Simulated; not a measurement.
# 1T-NiI2 monolayer in a perpendicular field

Aim: how the 1T-NiI2 monolayer screens a field along its normal, and what the field does to its bands. A positive field points along +c.

Method: plane-wave DFT, PBE-D3(BJ), built-in PAW.

This is a report of a sequence of runs, with most program output left out.

**1. Set-up**

The cell holds 3 atoms: 2 I and 1 Ni. Cell: a = 3.970 Å, b = 3.970 Å, c = 35.803 Å, α = 90.0°, β = 90.0°, γ = 120.0°. Vacuum lies along c.

**2. Relaxing the slab**

The starting cell is a guess, so the in-plane lattice and the atoms are relaxed first, with the slab cut off from its images along the normal.

Input file input.yaml:

```yaml
crystal:
  lattice:
    - [3.97, 0.0, 0.0]
    - [-1.985, 3.438120853, 0.0]
    - [0.0, 0.0, 35.8034231151]
  atoms:
    - { symbol: I, position: [0.6666666667, 0.3333333333, 0.4664358474] }
    - { symbol: Ni, position: [0.0, 0.0, 0.5], spin: 2.0 }
    - { symbol: I, position: [0.3333333333, 0.6666666667, 0.5335641526] }
  periodic: [true, true, false]
magnetization:
  spin_polarized: true
kpoints:
  mp_grid: { grid: [12, 12, 1] }
hamiltonian:
  xc: pbe
  dispersion: d3bj
scf:
  occupations: { method: fermi_dirac, width: 0.05 }
  convergence: { dr2_threshold: 1.0e-09 }
relax:
  f_tol: 0.004
  max_steps: 90
  cell: {}
output:
  write_potential: true
  write_density: true
  volumetric_format: npy
```

The run is started by

```bash
dft run input.yaml --threads 2 --pin off --max-ram 3072MiB --backend cpu --events-out ev --progress --plain --runs-dir out
```

It took 2.8 min on 2 threads of Intel Xeon Platinum 8259CL at 2.50GHz (Skylake/Cascade Lake), shared host; peak memory 1.1 GiB; 5.5 min of CPU time.

Step by step:

```
step  energy less that of the first step (eV)  largest force component (eV/Å)  volume (Å³)
   1                                   0.0000                          2.6932       488.69
   2                                  -0.6484                          0.7148       490.60
   3                                  -0.7235                          0.1547       482.18
   4                                  -0.7311                          0.0067       476.17
   5                                  -0.7317                          0.0158       473.99
   6                                  -0.7318                          0.0052       472.92
   7                                  -0.7318                          0.0000       472.88
  8*                                  -0.7313                          0.0001       472.88
```

Relaxation steps marked * repeat the geometry before them on a plane-wave basis chosen anew for their cell, so energy and pressure can jump there.

Forces are held to the 12 operations that the run works with; a distortion that breaks them can't arise in this run.

```
cell as run  before  after  change
      a (Å)   3.970  3.905  -1.6 %
      b (Å)   3.970  3.905  -1.6 %
```

The atoms that moved most (Å, along periodic axes as changes of fractional coordinates times the final cell, across vacuum about the mean position):

```
atom     dx     dy      dz  length
  I3  0.000  0.000   0.315   0.315
  I1  0.000  0.000  -0.315   0.315
```

The relaxed structure:

```xyz
3
Lattice="3.9053 0.0000 0.0000 -1.9526 3.3821 0.0000 0.0000 0.0000 35.8034" Properties=species:S:1:pos:R:3
I     1.9526    1.1274   16.3851
Ni    0.0000    0.0000   17.9017
I     0.0000    2.2547   19.4183
```

This step gave:

```
energy at zero smearing : -20866.6959 eV
total moment            : 1.993 μB
site moments            : 0.2242, 1.259, 0.2242 μB
```

Site moment by atom:

```
atom  site moment (μB)
  I1              0.22
 Ni2              1.26
  I3              0.22
```

The lattice constant a goes from 3.970 to 3.905 Å.

**3. Atoms held, field 0**

A sawtooth potential applies the field, turning back in the middle of the vacuum. With the dipole correction the typed value is the field outside the slab. The induced dipole is small, so the SCF threshold is tight.

The cell differs from the one that the last finished run ended in (c 35.803 → 21.033 Å).

Input file input.yaml:

```yaml
crystal:
  lattice:
    - [3.9052575992, 0.0, 0.0]
    - [-1.9526287996, 3.3820522892, 0.0]
    - [0.0, 0.0, 21.0332134326]
  atoms:
    - { symbol: I, position: [0.6666666667, 0.3333333333, 0.4278946738], spin: 0.22 }
    - { symbol: Ni, position: [0.0, 0.0, 0.5], spin: 1.26 }
    - { symbol: I, position: [0.3333333333, 0.6666666667, 0.5721053262], spin: 0.22 }
magnetization:
  spin_polarized: true
kpoints:
  mp_grid: { grid: [12, 12, 1] }
  band_path:
    path: [[0, 0, 0], [0.5, 0, 0], [0.33333333, 0.33333333, 0], [0, 0, 0]]
    npoints: 16
hamiltonian:
  xc: pbe
  dispersion: d3bj
scf:
  occupations: { method: fermi_dirac, width: 0.02585 }
  convergence: { dr2_threshold: 1.0e-10 }
efield:
  axis: 3
  dipole_correction: true
  ramp_position: 0.97
  ramp_width: 0.06
  amplitude: 0
output:
  dos: { projected: true, e_range: [-6, 5] }
  write_potential: true
  write_density: true
  volumetric_format: npy
  elf: true
```

Run time: 43 s. Hardware: 2 threads; peak memory 0.79 GiB.

Numbers from this step:

- total moment: 2.000 μB
- site moments: 0.2255, 1.262, 0.2255 μB
- dipole along the normal: -1.35e-8 e·Å
- gap along the path: 0.2873 eV
- ionisation energy, upper face: 5.108 eV
- electron affinity, upper face: 4.821 eV
- gap, the smaller of path and mesh: 0.2872 eV

Running mean over a fixed 2.8 Å (it still follows the layers) of the planar mean; the ramp of the sawtooth is left out. Electron's electrostatic potential energy less the Fermi level against z:

```
z (Å)  electron's electrostatic potential energy less the Fermi level (eV)
  3.0                                                                 4.98
  3.5                                                                 4.98
  4.0                                                                 4.98
  4.5                                                                 4.98
  5.0                                                                 4.97
  5.5                                                                 4.96
  6.0                                                                 4.91
  6.5                                                                 4.69
  7.0                                                                 3.86
  7.5                                                                 2.55
  8.0                                                                 1.22
  8.5                                                               -0.318
  9.0                                                                -2.11
  9.5                                                                -3.78
 10.0                                                                -4.30
 10.5                                                                -4.47
 11.0                                                                -4.32
 11.5                                                                -3.84
 12.0                                                                -2.24
 12.5                                                               -0.426
 13.0                                                                 1.12
 13.5                                                                 2.47
 14.0                                                                 3.77
 14.5                                                                 4.66
 15.0                                                                 4.90
 15.5                                                                 4.96
 16.0                                                                 4.97
 16.5                                                                 4.98
 17.0                                                                 4.98
 17.5                                                                 4.98
 18.0                                                                 4.98
```

The density of states has structure finer than the step of the table below, so its rows give means over 0.2 eV, whole bins alone (the curve runs from -6 to 2.13 eV). Peaks (eV: height): total -3.85: 8.55, -3.57: 8.76, -2.69: 12.3, -2.22: 12.9, -1.48: 11.7, 0.31: 10.3, 0.59: 10.4; up -3.85: 7.94, -3.66: 7.48, -3.57: 8.11, -2.22: 11.3, -1.89: 5.81, -0.95: 5.34, -0.68: 4.97; down -2.94: 4.07, -2.69: 9.95, -1.48: 11.0, -1.34: 7.54, -1.20: 6.60, 0.31: 10.3, 0.59: 10.4.

Table of density of states by energy, zero at the Fermi level of the run, which the smearing sets inside the gap; means over each step; values in states/eV a cell:

```
energy (eV)    total       up     down
       -5.8  0.00299  0.00299        0
       -5.6    0.632    0.627  0.00490
       -5.4     1.53    0.901    0.628
       -5.2     2.00     1.06    0.938
       -5.0     1.79    0.784     1.01
       -4.8     2.49     1.75    0.740
       -4.6     4.53     2.88     1.65
       -4.4     3.21     1.07     2.13
       -4.2     2.05    0.896     1.15
       -4.0     2.03     1.32    0.719
       -3.8     4.16     3.56    0.599
       -3.6     4.40     3.75    0.643
       -3.4     2.06    0.963     1.09
       -3.2     2.93     1.03     1.90
       -3.0     3.71     1.66     2.05
       -2.8     5.98     2.28     3.70
       -2.6     5.38     1.79     3.59
       -2.4     4.40     1.77     2.63
       -2.2     6.97     5.36     1.61
       -2.0     5.12     3.87     1.26
       -1.8     4.85     3.81     1.04
       -1.6     3.69     1.55     2.13
       -1.4     6.13    0.647     5.48
       -1.2     5.98     1.02     4.96
       -1.0     5.29     2.76     2.53
       -0.8     2.89     2.36    0.527
       -0.6     2.56     2.56        0
       -0.4     1.54     1.54        0
       -0.2    0.415    0.415        0
        0.0        0        0        0
        0.2     2.06        0     2.06
        0.4     2.94        0     2.94
        0.6     4.69        0     4.69
        0.8     1.30        0     1.30
        1.0   0.0689        0   0.0689
        1.2        0        0        0
```

Projected DOS per atom over height of the atomic layer and energy from the Fermi level. Layers: I Ni I from below.

Values in states/eV, 22 rows by 3 columns, each cell a mean:
```
0.00 0.00 0.00
0.00 0.00 0.00
0.00 0.00 0.00
0.19 0.40 0.19
0.67 1.96 0.67
0.21 0.79 0.21
0.23 0.15 0.23
0.89 0.69 0.89
1.21 2.26 1.21
0.62 5.11 0.62
0.96 2.18 0.96
0.80 4.30 0.80
1.14 2.08 1.14
1.78 1.82 1.78
0.98 0.74 0.98
1.06 1.48 1.06
0.75 1.86 0.75
1.16 0.50 1.16
1.47 0.60 1.47
0.67 0.48 0.67
0.47 0.35 0.47
0.03 0.02 0.03
```
Columns: height of the atomic layer (Å) from 9 to 12.0; rows upwards: energy from the Fermi level (eV) from -5.96 to 2.14.

Projected DOS per atom, spin up over height of the atomic layer and energy from the Fermi level. Layers: I Ni I from below.

Values in states/eV, 22 rows by 3 columns, each cell a mean:
```
0.00 0.00 0.00
0.00 0.00 0.00
0.00 0.00 0.00
0.00 0.00 0.00
0.00 0.00 0.00
0.00 0.00 0.00
0.23 0.15 0.23
0.88 0.69 0.88
0.78 0.73 0.78
0.25 0.21 0.25
0.61 1.53 0.61
0.35 3.79 0.35
0.27 1.35 0.27
0.68 0.73 0.68
0.32 0.39 0.32
0.79 1.37 0.79
0.46 1.76 0.46
0.34 0.36 0.34
1.01 0.37 1.01
0.32 0.22 0.32
0.32 0.24 0.32
0.03 0.02 0.03
```
Columns: height of the atomic layer (Å) from 9 to 12.0; rows upwards: energy from the Fermi level (eV) from -5.96 to 2.14.

Projected DOS per atom, spin down over height of the atomic layer and energy from the Fermi level. Layers: I Ni I from below.

Ten even steps from '0' (0.00 states/eV) to '9' (4.90 states/eV), each cell a mean:
```
000
000
000
000
141
010
000
000
030
090
010
010
111
222
101
000
000
101
000
000
000
000
```
Columns: height of the atomic layer (Å) from 9 to 12.0; rows upwards: energy from the Fermi level (eV) from -5.96 to 2.14.

Deep bands are left out, so band numbers here count from the lowest band kept and differ from the log's. The electronic bands at the labelled points (eV, zero at the Fermi level of the run, which the smearing sets inside the gap; # counts the bands kept):

```
  point  up #8  up #9  up #10  up #11  down #8  down #9  down #10  down #11
      Γ  -1.04  -1.04   -0.13   -0.13    -0.79    -0.79      0.93      0.93
halfway  -1.75  -1.57   -1.10   -0.34    -1.10    -1.03      0.22      0.77
      M  -2.20  -2.08   -0.68   -0.41    -1.36    -1.35      0.60      0.74
halfway  -2.08  -1.94   -0.94   -0.74    -1.30    -1.25      0.35      0.55
      K  -1.93  -1.93   -1.02   -1.02    -1.23    -1.23      0.33      0.33
halfway  -1.85  -1.57   -0.96   -0.75    -1.16    -1.03      0.32      0.48
      Γ  -1.04  -1.04   -0.13   -0.13    -0.79    -0.79      0.93      0.93
```

Spin density in the ca plane at fractional y = 0.000, with atoms of Ni within 0.2 Å of it.

Ten even steps from '0' (0.0 e/Å³) to '9' (3.8 e/Å³), each cell a mean:
```
00000000000000000000000153000000000000000000
00000000000000000000000000000000000000000000
00000000000000000000000000000000000000000000
00000000000000000000000000000000000000000000
00000000000000000000000000000000000000000000
00000000000000000000000000000000000000000000
00000000000000000000000000000000000000000000
00000000000000000000000000000000000000000000
00000000000000000000000011000000000000000000
00000000000000000000000295000000000000000000
```
Columns run along c (16.0 Å, from fractional 0.08 to 0.84 of the cell), rows up along a (3.9 Å). Atoms in or near the plane, at fractional coordinates: Ni at (0.50, 0.00).

ELF in the ca plane at fractional y = 0.000, with atoms of Ni within 0.2 Å of it. It is the smooth field of the valence electrons, not physical close to the nuclei.

Ten even steps from '0' (0.00) to '9' (0.75), each cell a mean:
```
00000000000000000000112475321100000000000000
00000000000000000123331233123321000000000000
00000000000000012467764212357765310000000000
00000000000000135799987322589998641000000000
00000000000000147999887412688999852100000000
00000000000000136899987412688999742000000000
00000000000000024688886312478887521000000000
00000000000000001245542122235543100000000000
00000000000000000001222354222110000000000000
00000000000000000000123587421100000000000000
```
Columns run along c (16.0 Å, from fractional 0.08 to 0.84 of the cell), rows up along a (3.9 Å). Atoms in or near the plane, at fractional coordinates: Ni at (0.50, 0.00).

Valence density in the ca plane at fractional y = 0.000, with atoms of Ni within 0.2 Å of it. It is the smooth field of the valence electrons, not physical close to the nuclei.

Ten steps, logarithmic in the rise over the least value, from '0' (0 e/Å³) to '9' (45 e/Å³), each cell a mean:
```
00000000000000000000002687310000000000000000
00000000000000000000001243100000000000000000
00000000000000000000000011000000000000000000
00000000000000000001110000011100000000000000
00000000000000000001111000011110000000000000
00000000000000000001110000011100000000000000
00000000000000000000110000001000000000000000
00000000000000000000000121100000000000000000
00000000000000000000001465200000000000000000
00000000000000000000002798410000000000000000
```
Columns run along c (16.0 Å, from fractional 0.08 to 0.84 of the cell), rows up along a (3.9 Å). Atoms in or near the plane, at fractional coordinates: Ni at (0.50, 0.00).

The gap is 0.29 eV, with the valence edge 5.11 eV and the conduction edge 4.82 eV under the upper vacuum level. Spin-orbit coupling, left out in this run, matters for the bands of elements this heavy.

**4. Atoms held, field 0.1 V/Å**

input.yaml: that of step 3 with these lines changed.

```diff
@@ -27,5 +27,4 @@
   ramp_width: 0.06
-  amplitude: 0
+  amplitude: 0.1
 output:
-  dos: { projected: true, e_range: [-6, 5] }
   write_potential: true
@@ -33,2 +32 @@
   volumetric_format: npy
-  elf: true
```

It took 42 s on 2 threads; peak memory 0.78 GiB; 81 s of CPU time.

The dipole is 0.0392 e·Å, and the gap 0.287 eV.

**5. Single point, field -0.1 V/Å**

input.yaml: that of step 4 with these lines changed.

```diff
@@ -27,3 +27,3 @@
   ramp_width: 0.06
-  amplitude: 0.1
+  amplitude: -0.1
 output:
```

Elapsed: 42 s, on 2 threads; peak memory 0.79 GiB.

The dipole is -0.0392 e·Å, and the gap 0.287 eV.

**6. Response, atoms held**

This step: plane-wave DFT, PBE-D3(BJ), built-in PAW; response to a field along the normal, atoms held.

The dipoles give the slope, and the difference of two potentials shows where the field is screened.

This step gave:

- equivalent conductor thickness p/(ε₀AE): 5.375 Å
- distance between the outer atoms: 3.033 Å

Dipole of the cell against applied field:

```
applied field (V/Å)  dipole of the cell (e·Å)
            -0.1000                   -0.0392
             0.0000                         0
             0.1000                    0.0392
```

The total moment stays at 2.00 μB for applied field from -0.1 to 0.1 V/Å.

Local field over the applied field, running mean. From the potentials at -0.1 and 0.1 V/Å; running mean over 2.5 Å. The local field over applied field by z:

```
z (Å)  local field over applied field
  4.5                           0.998
  5.0                           0.994
  5.5                           0.982
  6.0                           0.952
  6.5                           0.883
  7.0                           0.760
  7.5                           0.598
  8.0                           0.421
  8.5                           0.255
  9.0                           0.137
  9.5                          0.0847
 10.0                          0.0649
 10.5                          0.0575
 11.0                          0.0639
 11.5                          0.0831
 12.0                           0.131
 12.5                           0.245
 13.0                           0.409
 13.5                           0.587
 14.0                           0.750
 14.5                           0.877
 15.0                           0.949
 15.5                           0.981
 16.0                           0.993
 16.5                           0.998
```

Electrons, planar mean, per unit field. The induced electron density by z:

```
z (Å)  induced electron density (e/Å³ per V/Å)
  4.5                                   8.7e-6
  5.0                                   2.7e-5
  5.5                                   8.2e-5
  6.0                                   2.3e-4
  6.5                                   6.2e-4
  7.0                                  0.00147
  7.5                                  0.00285
  8.0                                  0.00316
  8.5                                  0.00137
  9.0                                  0.00102
  9.5                                   1.3e-5
 10.0                                 -0.00104
 10.5                                  -2.8e-5
 11.0                                  0.00105
 11.5                                   4.8e-5
 12.0                                  -9.2e-4
 12.5                                 -0.00135
 13.0                                 -0.00310
 13.5                                 -0.00293
 14.0                                 -0.00155
 14.5                                  -6.5e-4
 15.0                                  -2.5e-4
 15.5                                  -8.8e-5
 16.0                                  -3.0e-5
 16.5                                  -9.3e-6
```

By hand: between -0.1 and 0.1 V/Å the dipole changes by 0.07846 e·Å, a slope of 0.3923 e·Å²/V. A perfect conductor of thickness t has p = ε₀AEt, so t = 180.95 × 0.3923 / 13.208 = 5.37 Å (e/ε₀ = 180.95 V·Å, A in Å²).

The induced dipole is that of a conductor 5.37 Å thick.

**7. What came out**

```json
{"gap without field": "0.287 eV", "ionisation energy, upper face": "5.11 eV", "electron affinity, upper face": "4.82 eV", "equivalent conductor thickness, atoms held": "5.37 Å"}
```

**Reading.** The induced dipole equals that of a perfect conductor 5.37 Å thick, while the outer atoms lie 3.03 Å apart; an out-of-plane ε follows only once a thickness t is chosen, by 1 − 1/ε = 5.37 Å / t. The gap stays within 0.01 eV of 0.29 eV over the fields run, up to 0.1 V/Å in size. Semilocal functionals give gaps that are too small, and excitons are not included. The magnetic order is the one reached from the typed start; other orders were not compared. Spin-orbit coupling is left out, which matters for the bands of elements this heavy.

[Logs are printed without paths, hosts, clocks, repeated set-up lines and the standing remarks that a program may print on its own settings, such as how far it seeks lower states.]

[Hosts, paths, dates, database ids (printed as entryN), source tags and the programs' standing remarks are cut or masked in the printed files.]

[Maps of the electrostatic potential energy from the program leave out the sawtooth potential of an applied field or a dipole correction, so their vacuum need not be flat; planar profiles and work functions include it.]
